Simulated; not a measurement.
## TlSbS3 (model cell, started as cubic perovskite with Sb in the octahedra), mode at q = (-0.5, -0.5, -0.5) of 141.1i cm⁻¹, pattern of space group no. 166: energy from the parent against largest atomic shift, fitted and tested on a withheld row

System: TlSbS3 (model cell, started as cubic perovskite with Sb in the octahedra), mode at q = (-0.5, -0.5, -0.5) of 141.1i cm⁻¹, pattern of space group no. 166, 2 Tl, 2 Sb and 6 S in the cell. Cell as run: a = 7.009, b = 7.009, c = 7.009 Å, angles 90.0, 60.0, 60.0°, 10 atoms. From the study “TlSbS3 (model cell, started as cubic perovskite with Sb in the octahedra): following an unstable mode”.

Method: DFT LDA, scalar-relativistic, plane waves, PAW; PAW set soft_1. Settings shared by all rows: cutoff 420 eV, Methfessel-Paxton occupations, smearing width 0.2 eV. Each path keeps the symmetry of its pattern, so a lower phase may lie along a pattern not tried. Spin-orbit coupling is left out, which can matter for the heavy elements here. The starting cell was built on a prototype and not taken from a measurement, so the phase need not exist.

Results; the value marked ? is withheld:

| largest atomic shift (Å) | energy from the parent (meV/atom) |
| --- | --- |
| 0 | 0.00 |
| 0.04 | -0.96 |
| 0.08 | ? |
| 0.14 | -10.66 |
| 0.22 | -21.64 |
| 0.32 | -31.55 |
| 0.45 | -24.95 |
| 0.6 | 31.87 |

**Question.** Choose a law, fit it, and give the withheld energy from the parent (largest atomic shift = 0.08 Å).

**Law.** Measured from the parent, where it is zero, the energy is expanded in even powers of the amplitude, as for a mode whose two signs are alike. In symbols, E = c2 u² + c4 u⁴ + c6 u⁶, with energy from the parent in meV/atom.

**Fit.** Least squares on 6 rows gives c2 = -559.789, c4 = 2625.56 and c6 = -2291.33.

| largest atomic shift (Å) | computed | fit | computed − fit |
| --- | --- | --- | --- |
| 0.04 | -0.96 | -0.889 | -0.071 |
| 0.14 | -10.66 | -9.980 | -0.680 |
| 0.22 | -21.64 | -21.203 | -0.437 |
| 0.32 | -31.55 | -32.252 | 0.702 |
| 0.45 | -24.95 | -24.720 | -0.230 |
| 0.6 | 31.87 | 31.844 | 0.026 |

The quadratic term is negative, so the parent is unstable along this mode; the fit's minimum lies at u = 0.358 Å, 33.4 meV/atom down.

**Prediction.** At largest atomic shift = 0.08 Å the law predicts -3.476 meV/atom. The computed value is -3.78 meV/atom, 0.304 below the prediction. The row lies between fitted rows, so this is an interpolation. The miss is smaller than the rms residual of the fit, 0.448.

Measured cost of this study's runs, whether or not they are used above (LDA, TlSbS3, cutoff 420 eV), all on 4 threads of Arm Neoverse V1, shared host:

| run | atoms | k-mesh | q-mesh | runs | wall time |
| --- | --- | --- | --- | --- | --- |
| SCF | 5 | 4×4×4 | – | 1 | 1.3 s |
| cell relaxation | 5 | 8×8×8 | – | 3 | 5.1 to 9.7 s each |
| SCF | 5 | 8×8×8 | – | 1 | 14 s |
| DFPT phonons | 5 | 8×8×8 | – | 1 | 55 s |
| DFPT phonons | 5 | 8×8×8 | 2×2×2 | 1 | 4.2 min |
| SCF | 10 | 8×6×6 | – | 26 | 13 to 35 s each |
| cell relaxation | 10 | 8×6×6 | – | 3 | 2.9 to 6.9 min each |
| cell relaxation | 10 | 6×8×6 | – | 1 | 78 s |
| DFPT phonons | 10 | 6×8×6 | – | 1 | 11 min |
| cell relaxation | 10 | 6×6×8 | – | 2 | 38 to 58 s each |
| DFPT phonons | 10 | 6×6×8 | – | 2 | 13 to 14 min each |
| SCF | 10 | 8×8×8 | – | 16 | 6.1 to 18 s each |
| cell relaxation | 10 | 8×8×8 | – | 2 | 30 to 80 s each |
| DFPT phonons | 10 | 8×8×8 | – | 1 | 20 min |

[Hosts, paths, dates, database ids (printed as entryN), source tags and the programs' standing remarks are cut or masked in the printed files.]
